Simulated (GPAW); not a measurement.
# O K ELNES/XANES of Zn2P2O7 (C2/m) from DFT, part 4 of 5

How do site, polarisation and core hole shape the O K edge of Zn2P2O7 (C2/m)?

GPAW 26.7.0; X-ray absorption from dipole matrix elements to empty bands, plane-wave PAW LDA.

So far. Step 7 (Spectrum with FCH, O atom 6): Main maxima below 24 eV (height): 5.2 eV (4.33) and 13.9 eV (0.96).  Step 7 (Spectrum with FCH, O atom 6): The hole costs E(hole) − E(ground) = 531.18 eV, and the lowest empty level of the hole cell on the spectrum's mesh lies at 6.46 eV, which puts the zero at 537.64 eV. With the free-atom term of -8.83 eV for this edge, the photon energy is 528.81 eV.

## Step 8: Spectrum with FCH, O atom 8

The holes are 6.5 Å apart. The excited electron is left out and a uniform background balances the charge. After the field has converged, empty bands are computed with the density fixed and the dipole matrix elements are summed.

The absorber has 1 P at 1.53 Å (terminal, site symmetry 1).

File xas.py:

```python
import numpy as np
from ase import Atoms
from ase.parallel import parprint, paropen
from gpaw import GPAW, PW, FermiDirac, Mixer, MixerDif, setup_paths
from gpaw.test import gen
setup_paths.insert(0, '.')
gen('O', name='fch1s', xcname='LDA', corehole=(1, 0, 1), write_xml=True)
from gpaw.mpi import world
world.barrier()

atoms = Atoms('Zn4P4O14',
    cell=[[2.165976, -4.194315, 4.408351],
     [2.165976, 4.194315, 4.408351],
     [-6.65253, 0, 0]],
    scaled_positions=[[0.440655, 0.059345, 0.75],
     [0.940655, 0.559345, 0.25],
     [0.059345, 0.440655, 0.75],
     [0.559345, 0.940655, 0.25],
     [0.453538, 0.453538, 0.238989],
     [0.953538, 0.953538, 0.738989],
     [0.046462, 0.046462, 0.261011],
     [0.546462, 0.546462, 0.761011],
     [0.39361, 0.39361, 0.773724],
     [0.89361, 0.89361, 0.273724],
     [0, 0, 0],
     [0.5, 0.5, 0.5],
     [0.10639, 0.10639, 0.726276],
     [0.60639, 0.60639, 0.226276],
     [0.290608, 0.98647, 0.360411],
     [0.790608, 0.48647, 0.860411],
     [0.51353, 0.209392, 0.139589],
     [0.01353, 0.709392, 0.639589],
     [0.209392, 0.51353, 0.139589],
     [0.709392, 0.01353, 0.639589],
     [0.98647, 0.290608, 0.360411],
     [0.48647, 0.790608, 0.860411]],
    pbc=True)
atoms.calc = calc = GPAW(legacy_gpaw=True, mode=PW(500), xc='LDA', setups={14: 'fch1s'},
    kpts={'size': (3, 3, 3), 'gamma': True}, occupations=FermiDirac(0.02),
    charge=0, mixer=Mixer(0.1, 5, 50), maxiter=150,
    convergence={'density': 0.0001}, txt='scf.txt')
energy = atoms.get_potential_energy() + calc.get_reference_energy()
ef = calc.get_fermi_level()
out = dict(energy=energy, fermi=ef, forces=atoms.get_forces().tolist())
parprint(f'all-electron energy {energy:.4f} eV, Fermi level {ef:.4f} eV')
ev = np.array([[calc.get_eigenvalues(k, s) for k in range(len(calc.get_ibz_k_points()))] for s in range(calc.get_number_of_spins())])
out['homo'], out['lumo'], out['counts'] = ev[ev < ef].max(), ev[ev > ef].min(), sorted(set((ev < ef).sum((0, 2)).tolist()))
out['filled'] = (ev[:, 0] < ef).sum(1).tolist()

from ase.units import Ha
from gpaw.xas import dipole_matrix_elements
nb = int(calc.get_number_of_electrons() / 2) + 149
top, nb = nb, nb + 8 + nb // 12
nscf = calc.fixed_density(kpts={'size': (3, 3, 3), 'gamma': True}, nbands=nb,
    convergence={'bands': top, 'eigenstates': 1e-5}, maxiter=60, txt='nscf.txt')
cell = atoms.cell.array
ops = [cell.T @ U.T @ np.linalg.inv(cell.T) for U in nscf.wfs.kd.symmetry.op_scc]
filled = [76]  # bands filled in the ground state, by spin
E = np.arange(-6, 34, 0.1)
fwhm = np.interp(E, [4, 25], [0.9, 3.5])
Y, X, zero, highest = 0, 0, 1e9, 1e9
for spin in range(nscf.get_number_of_spins()):
    wfs = nscf.wfs
    A = dipole_matrix_elements(wfs.setups[14])
    eps = np.zeros((wfs.kd.nibzkpts, nb))
    d = np.zeros((3, A.shape[1], wfs.kd.nibzkpts, nb), complex)
    for kpt in wfs.kpt_u:
        if kpt.s == spin and 14 in kpt.P_ani:
            eps[kpt.k] = kpt.eps_n * Ha
            d[:, :, kpt.k] = (kpt.weight * wfs.nspins / 2) ** 0.5 * np.inner(A, kpt.P_ani[14])
    world.sum(eps)
    world.sum(d)
    T = np.einsum('amkn,bmkn->abkn', d, d.conj()).real
    T = sum(np.einsum('ai,ijkn,bj->abkn', R, T, R) for R in ops) / len(ops)
    empty = np.ones_like(eps, bool) & (np.arange(nb) >= filled[spin])
    zero, highest = min(zero, eps[empty].min()), min(highest, eps[:, top - 1].min())
    lines = [(eps, T, empty)] if spin == 0 else lines + [(eps, T, empty)]
for eps, T, empty in lines:
    f = np.einsum('aakn->akn', T).reshape(3, -1)
    x = eps.ravel() - zero
    w = np.interp(x, E, fwhm) / 2.35482
    g = np.exp(-0.5 * ((E[:, None] - x) / w) ** 2) / (w * (2 * np.pi) ** 0.5)
    Y = Y + (f * empty.ravel()) @ g.T
    X = X + (f * ~empty.ravel()) @ g.T
out.update(E=E.round(2).tolist(), xas=Y.tolist(), xes=X.tolist(), zero=zero, valid=highest - zero, nk=len(eps), nb=nb)
for i in range(0, len(E), 10):
    parprint(f'{E[i]:7.2f}', *(f'{v:10.3e}' for v in Y[:, i]))
import json
with paropen('out.json', 'w') as f:
    json.dump(out, f)
```

Launch:

```sh
> OMP_NUM_THREADS=1 mpirun -n 4 gpaw python xas.py
```

Numbers of over 12 decimals in the logs are rounded to 6 here.

Log:

```text
Input parameters:
  convergence: {density: 0.0001}
  kpts: {gamma: True,
         size: (3, 3, 3)}
  maxiter: 150
  mixer: {backend: pulay,
          beta: 0.1,
          method: separate,
          nmaxold: 5,
          weight: 50}
  mode: {ecut: 500.0,
         name: pw}
  occupations: {fixmagmom: False,
                name: fermi-dirac,
                width: 0.02}
  setups: {14: fch1s}

Initialize ...

[...]
*p    :    -0.067100
*d    :     0.000000
--------------------------------

Diagonalizing with gridspacing h=0.050

state   all-electron     PAW
-------------------------------
2s:      -1.594915    -1.596334
2p:      -1.067100    -1.073375
*d:                   -0.060686
*f:                   -0.013559
-------------------------------
all-electron energy -260255.8013 eV, Fermi level 3.9220 eV
[...]
32.00  5.396e-05  5.266e-05  5.505e-05
  33.00  5.612e-05  5.113e-05  5.221e-05
[key lines of the parts left out:]
Converged after 16 iterations.
Dipole moment: (0.386900, 0.399707, -0.039090) |e|*Ang
Free energy:   -173.725037
Fermi level: 3.92204
```

It took 5.3 min on 4 MPI ranks of Arm Neoverse V1, shared host; peak memory 0.61 GiB; 21 min of CPU time.

The O K spectrum, O atom 8, full core hole (charged cell) (energy from the lowest empty level; intensity scaled to a mean of 1 over the first 20 eV; polarised curves are means over the symmetry-equivalent atoms):

```tsv
E (eV)	isotropic	ε ∥ x	ε ∥ y	ε ∥ z
-2.0	0.00	0.00	0.00	0.00
-1.5	0.00	0.00	0.00	0.00
-1.0	0.00	0.00	0.00	0.00
-0.5	0.00	0.00	0.00	0.00
0.0	0.01	0.02	0.01	0.01
0.5	0.09	0.10	0.09	0.08
1.0	0.28	0.33	0.25	0.25
1.5	0.49	0.65	0.43	0.39
2.0	0.92	1.14	1.12	0.52
2.5	1.76	1.78	2.44	1.06
3.0	2.86	2.74	3.84	1.99
3.5	2.64	2.63	3.11	2.16
4.0	2.80	2.66	2.83	2.93
4.5	2.72	2.36	3.06	2.73
5.0	1.92	1.63	2.07	2.06
5.5	1.74	1.61	1.71	1.89
6.0	1.66	1.53	1.75	1.71
6.5	1.37	1.17	1.59	1.36
7.0	1.13	0.91	1.29	1.18
7.5	1.05	0.83	1.13	1.20
8.0	1.08	0.80	1.11	1.32
8.5	1.05	0.74	1.03	1.38
9.0	0.93	0.66	0.92	1.23
9.5	0.82	0.61	0.84	0.99
10.0	0.75	0.65	0.80	0.82
10.5	0.72	0.71	0.75	0.71
11.0	0.71	0.77	0.72	0.63
11.5	0.68	0.76	0.72	0.56
12.0	0.64	0.70	0.71	0.50
12.5	0.59	0.62	0.71	0.45
13.0	0.58	0.57	0.73	0.43
13.5	0.59	0.58	0.74	0.45
14.0	0.62	0.62	0.74	0.49
14.5	0.62	0.64	0.68	0.53
15.0	0.58	0.62	0.60	0.53
15.5	0.54	0.59	0.51	0.52
16.0	0.51	0.58	0.45	0.51
16.5	0.51	0.58	0.44	0.52
17.0	0.54	0.59	0.46	0.56
17.5	0.57	0.60	0.49	0.61
18.0	0.59	0.60	0.52	0.66
18.5	0.61	0.60	0.55	0.69
19.0	0.63	0.59	0.57	0.71
19.5	0.64	0.60	0.61	0.73
20.0	0.67	0.60	0.65	0.74
20.5	0.69	0.60	0.71	0.76
21.0	0.72	0.60	0.79	0.77
21.5	0.75	0.59	0.87	0.78
22.0	0.77	0.58	0.95	0.78
22.5	0.78	0.56	1.02	0.77
23.0	0.79	0.55	1.07	0.75
23.5	0.79	0.55	1.11	0.72
24.0	0.79	0.56	1.12	0.70
24.5	0.79	0.57	1.11	0.68
25.0	0.79	0.59	1.09	0.67
25.5	0.79	0.62	1.06	0.68
26.0	0.79	0.65	1.02	0.70
26.5	0.80	0.68	0.99	0.73
27.0	0.81	0.71	0.96	0.76
27.5	0.83	0.73	0.94	0.81
28.0	0.84	0.75	0.93	0.84
28.5	0.85	0.76	0.92	0.87
29.0	0.85	0.77	0.90	0.89
29.5	0.85	0.76	0.89	0.89
30.0	0.83	0.76	0.86	0.88
30.5	0.82	0.76	0.84	0.86
31.0	0.80	0.76	0.81	0.84
31.5	0.79	0.76	0.78	0.82
```

Main maxima below 24 eV (height): 3.1 eV (2.94) and 4.2 eV (2.95). 

The hole costs E(hole) − E(ground) = 529.80 eV, and the lowest empty level of the hole cell on the spectrum's mesh lies at 6.37 eV, which puts the zero at 536.16 eV. With the free-atom term of -8.83 eV for this edge, the photon energy is 527.33 eV.

## Step 9: Excitation energy, O atom 5

With the excited electron kept in the cell the system stays neutral, and the energy difference is an excitation energy by itself. In a small cell that electron takes up a good share of the lowest empty band, or all of one, which shifts the value from the true onset.

Changed against the first core-hole run: core hole to XCH, with the smearing that suits a partly filled band.

File scf.py:

```python
import numpy as np
from ase import Atoms
from ase.parallel import parprint, paropen
from gpaw import GPAW, PW, FermiDirac, Mixer, MixerDif, setup_paths
from gpaw.test import gen
setup_paths.insert(0, '.')
gen('O', name='fch1s', xcname='LDA', corehole=(1, 0, 1), write_xml=True)
from gpaw.mpi import world
world.barrier()

atoms = Atoms('Zn4P4O14',
    cell=[[2.165976, -4.194315, 4.408351],
     [2.165976, 4.194315, 4.408351],
     [-6.65253, 0, 0]],
    scaled_positions=[[0.440655, 0.059345, 0.75],
     [0.940655, 0.559345, 0.25],
     [0.059345, 0.440655, 0.75],
     [0.559345, 0.940655, 0.25],
     [0.453538, 0.453538, 0.238989],
     [0.953538, 0.953538, 0.738989],
     [0.046462, 0.046462, 0.261011],
     [0.546462, 0.546462, 0.761011],
     [0.39361, 0.39361, 0.773724],
     [0.89361, 0.89361, 0.273724],
     [0, 0, 0],
     [0.5, 0.5, 0.5],
     [0.10639, 0.10639, 0.726276],
     [0.60639, 0.60639, 0.226276],
     [0.290608, 0.98647, 0.360411],
     [0.790608, 0.48647, 0.860411],
     [0.51353, 0.209392, 0.139589],
     [0.01353, 0.709392, 0.639589],
     [0.209392, 0.51353, 0.139589],
     [0.709392, 0.01353, 0.639589],
     [0.98647, 0.290608, 0.360411],
     [0.48647, 0.790608, 0.860411]],
    pbc=True)
atoms.calc = calc = GPAW(legacy_gpaw=True, mode=PW(500), xc='LDA', setups={8: 'fch1s'},
    kpts={'size': (3, 3, 3), 'gamma': True}, occupations=FermiDirac(0.04),
    charge=-1, mixer=Mixer(0.1, 5, 50), maxiter=150,
    convergence={'density': 0.0001}, txt='scf.txt')
energy = atoms.get_potential_energy() + calc.get_reference_energy()
ef = calc.get_fermi_level()
out = dict(energy=energy, fermi=ef, forces=atoms.get_forces().tolist())
parprint(f'all-electron energy {energy:.4f} eV, Fermi level {ef:.4f} eV')
ev = np.array([[calc.get_eigenvalues(k, s) for k in range(len(calc.get_ibz_k_points()))] for s in range(calc.get_number_of_spins())])
out['homo'], out['lumo'], out['counts'] = ev[ev < ef].max(), ev[ev > ef].min(), sorted(set((ev < ef).sum((0, 2)).tolist()))
out['filled'] = (ev[:, 0] < ef).sum(1).tolist()
import json
with paropen('out.json', 'w') as f:
    json.dump(out, f)
```

Launch:

```sh
> OMP_NUM_THREADS=1 mpirun -n 4 gpaw python scf.py
```

Log:

```text
Input parameters:
  charge: -1
  convergence: {density: 0.0001}
  kpts: {gamma: True,
         size: (3, 3, 3)}
  maxiter: 150
  mixer: {backend: pulay,
          beta: 0.1,
          method: separate,
          nmaxold: 5,
          weight: 50}
  mode: {ecut: 500.0,
         name: pw}
  occupations: {fixmagmom: False,
                name: fermi-dirac,
                width: 0.04}
  setups: {8: fch1s}

Initialize ...

[...]
2s(2) :    -1.594915     1.065643
*s    :    -0.594915
2p(4) :    -1.067100     0.787205
*p    :    -0.067100
*d    :     0.000000
--------------------------------

Diagonalizing with gridspacing h=0.050

state   all-electron     PAW
-------------------------------
2s:      -1.594915    -1.596334
2p:      -1.067100    -1.073375
*d:                   -0.060686
*f:                   -0.013559
-------------------------------
all-electron energy -260248.3589 eV, Fermi level 7.7869 eV
[key lines of the parts left out:]
Converged after 16 iterations.
Dipole moment: (-0.504110, 0.000000, -0.065649) |e|*Ang
Free energy:   -166.289462
Fermi level: 7.78687
```

Elapsed: 65 s, on 4 MPI ranks; peak memory 0.31 GiB.

The total-energy difference is 537.24 eV. With the free-atom term of -8.83 eV for this edge, the photon energy is 528.41 eV.

## Step 10: Spectrum with HCH, O atom 5

The holes are 6.5 Å apart. The data set carries half a charge, which charge=0 leaves uncompensated but for the background. Half a hole is Slater's transition state, a compromise that weakens the attraction. After the field has converged, empty bands are computed with the density fixed and the dipole matrix elements are summed.

Changed against the first core-hole run: core hole from full to half.

xas.py, as its differences from that of step 8:

```diff
@@ -6,3 +6,3 @@
 setup_paths.insert(0, '.')
-gen('O', name='fch1s', xcname='LDA', corehole=(1, 0, 1), write_xml=True)
+gen('O', name='hch1s', xcname='LDA', corehole=(1, 0, 0.5), write_xml=True)
 from gpaw.mpi import world
@@ -37,3 +37,3 @@
     pbc=True)
-atoms.calc = calc = GPAW(legacy_gpaw=True, mode=PW(500), xc='LDA', setups={14: 'fch1s'},
+atoms.calc = calc = GPAW(legacy_gpaw=True, mode=PW(500), xc='LDA', setups={8: 'hch1s'},
     kpts={'size': (3, 3, 3), 'gamma': True}, occupations=FermiDirac(0.02),
@@ -63,3 +63,3 @@
     wfs = nscf.wfs
-    A = dipole_matrix_elements(wfs.setups[14])
+    A = dipole_matrix_elements(wfs.setups[8])
     eps = np.zeros((wfs.kd.nibzkpts, nb))
@@ -67,5 +67,5 @@
     for kpt in wfs.kpt_u:
-        if kpt.s == spin and 14 in kpt.P_ani:
+        if kpt.s == spin and 8 in kpt.P_ani:
             eps[kpt.k] = kpt.eps_n * Ha
-            d[:, :, kpt.k] = (kpt.weight * wfs.nspins / 2) ** 0.5 * np.inner(A, kpt.P_ani[14])
+            d[:, :, kpt.k] = (kpt.weight * wfs.nspins / 2) ** 0.5 * np.inner(A, kpt.P_ani[8])
     world.sum(eps)
```

Launch:

```sh
> OMP_NUM_THREADS=1 mpirun -n 4 gpaw python xas.py
```

Log:

```text
Input parameters:
  convergence: {density: 0.0001}
  kpts: {gamma: True,
         size: (3, 3, 3)}
  maxiter: 150
  mixer: {backend: pulay,
          beta: 0.1,
          method: separate,
          nmaxold: 5,
          weight: 50}
  mode: {ecut: 500.0,
         name: pw}
  occupations: {fixmagmom: False,
                name: fermi-dirac,
                width: 0.02}
  setups: {8: hch1s}

Initialize ...

[...]
*p    :     0.332066
*d    :     0.000000
--------------------------------

Diagonalizing with gridspacing h=0.050

state   all-electron     PAW
-------------------------------
2s:      -1.207218    -1.208471
2p:      -0.667934    -0.672941
*d:                    0.000894
*f:                    0.033554
-------------------------------
all-electron energy -260528.7300 eV, Fermi level 4.1128 eV
[...]
32.00  5.775e-05  6.312e-05  6.901e-05
  33.00  5.475e-05  6.148e-05  6.502e-05
[key lines of the parts left out:]
Converged after 16 iterations.
Dipole moment: (-0.440433, 0.000000, -0.072068) |e|*Ang
Free energy:   -161.238188
Fermi level: 4.11284
```

It took 3.6 min on 4 MPI ranks; peak memory 0.42 GiB.

```tsv
E (eV)	first run	this run
-2.0	0.00	0.00
-1.0	0.00	0.00
0.0	0.01	0.00
1.0	0.30	0.20
2.0	1.02	0.83
3.0	1.87	0.60
4.0	2.58	1.55
5.0	2.29	2.49
6.0	1.56	2.06
7.0	1.39	1.70
8.0	1.45	1.82
9.0	1.23	1.70
10.0	0.96	1.23
11.0	0.73	0.90
12.0	0.65	0.79
13.0	0.55	0.67
14.0	0.52	0.62
15.0	0.47	0.53
16.0	0.43	0.46
17.0	0.48	0.48
18.0	0.53	0.51
19.0	0.57	0.54
20.0	0.61	0.57
21.0	0.64	0.59
22.0	0.65	0.60
23.0	0.68	0.61
24.0	0.74	0.67
25.0	0.84	0.76
26.0	0.92	0.86
27.0	0.96	0.92
28.0	0.94	0.92
29.0	0.88	0.89
30.0	0.84	0.85
31.0	0.80	0.82
```

Against the first run the r.m.s. difference is 35 %. A shift of +1.0 eV leaves 17 %. The highest intensity below 16 eV goes from 4.4 eV (2.89) to 5.1 eV (2.50).

## Step 11: Cell without a hole, the energy reference

The cell and mesh change for the next run, so it gets a reference energy of its own.

File scf.py:

```python
import numpy as np
from ase import Atoms
from ase.parallel import parprint, paropen
from gpaw import GPAW, PW, FermiDirac, Mixer, MixerDif, setup_paths
from gpaw.test import gen
setup_paths.insert(0, '.')
gen('O', name='nch1s', xcname='LDA', corehole=(1, 0, 0), write_xml=True)
from gpaw.mpi import world
world.barrier()

atoms = Atoms('Zn2P2O7',
    cell=[[-1.160289, 0, 4.408351],
     [3.326265, -4.194315, 0],
     [3.326265, 4.194315, 0]],
    scaled_positions=[[0.5, 0.690655, 0.309345],
     [0.5, 0.309345, 0.690655],
     [0.907076, 0.214549, 0.214549],
     [0.092924, 0.785451, 0.785451],
     [0.78722, 0.619886, 0.619886],
     [0, 0, 0],
     [0.21278, 0.380114, 0.380114],
     [0.277078, 0.930197, 0.626059],
     [0.722922, 0.373941, 0.069803],
     [0.722922, 0.069803, 0.373941],
     [0.277078, 0.626059, 0.930197]],
    pbc=True)
atoms.calc = calc = GPAW(legacy_gpaw=True, mode=PW(500), xc='LDA', setups={4: 'nch1s'},
    kpts={'size': (4, 3, 3), 'gamma': True}, occupations=FermiDirac(0.02),
    charge=0, mixer=Mixer(0.1, 5, 50), maxiter=150,
    convergence={'density': 0.0001}, txt='scf.txt')
energy = atoms.get_potential_energy() + calc.get_reference_energy()
ef = calc.get_fermi_level()
out = dict(energy=energy, fermi=ef, forces=atoms.get_forces().tolist())
parprint(f'all-electron energy {energy:.4f} eV, Fermi level {ef:.4f} eV')
ev = np.array([[calc.get_eigenvalues(k, s) for k in range(len(calc.get_ibz_k_points()))] for s in range(calc.get_number_of_spins())])
out['homo'], out['lumo'], out['counts'] = ev[ev < ef].max(), ev[ev > ef].min(), sorted(set((ev < ef).sum((0, 2)).tolist()))
out['filled'] = (ev[:, 0] < ef).sum(1).tolist()
import json
with paropen('out.json', 'w') as f:
    json.dump(out, f)
```

Launch:

```sh
> OMP_NUM_THREADS=1 mpirun -n 4 gpaw python scf.py
```

Log:

```text
Input parameters:
  convergence: {density: 0.0001}
  kpts: {gamma: True,
         size: (4, 3, 3)}
  maxiter: 150
  mixer: {backend: pulay,
          beta: 0.1,
          method: separate,
          nmaxold: 5,
          weight: 50}
  mode: {ecut: 500.0,
         name: pw}
  occupations: {fixmagmom: False,
                name: fermi-dirac,
                width: 0.02}
  setups: {4: nch1s}

Initialize ...

[...]
2s(2) :    -0.872866     1.079797
*s    :     0.127134
2p(4) :    -0.337925     0.876472
*p    :     0.662075
*d    :     0.000000
--------------------------------

Diagonalizing with gridspacing h=0.050

state   all-electron     PAW
-------------------------------
2s:      -0.872866    -0.873954
2p:      -0.337925    -0.341740
*d:                    0.050276
*f:                    0.077289
-------------------------------
all-electron energy -130392.7943 eV, Fermi level 4.0824 eV
[key lines of the parts left out:]
Converged after 16 iterations.
Dipole moment: (-0.000000, -0.000000, 0.000000) |e|*Ang
Free energy:    -76.422842
Fermi level: 4.08239
```

It took 21 s on 4 MPI ranks; peak memory 0.23 GiB.

Reference energy: -130392.794 eV with the cores included.

[end of part 4 of 5]

[Banner, clock and machine lines of the logs are left out without a mark of their own.]

[Logs are printed without paths, hosts, clocks, repeated set-up lines and the standing remarks that a program may print on its own settings, such as how far it seeks lower states.]

[Hosts, paths, dates, database ids (printed as entryN), source tags and the programs' standing remarks are cut or masked in the printed files.]

[Lists of maxima count a maximum above −3 eV only where it reaches 4 % of the highest in the window and stands out from its surroundings by 2 % of it (1.5 % where it reaches 55 %); shoulders and weaker maxima are passed over, and of the rest the first, up to two pre-edge ones and the few strongest are named.]
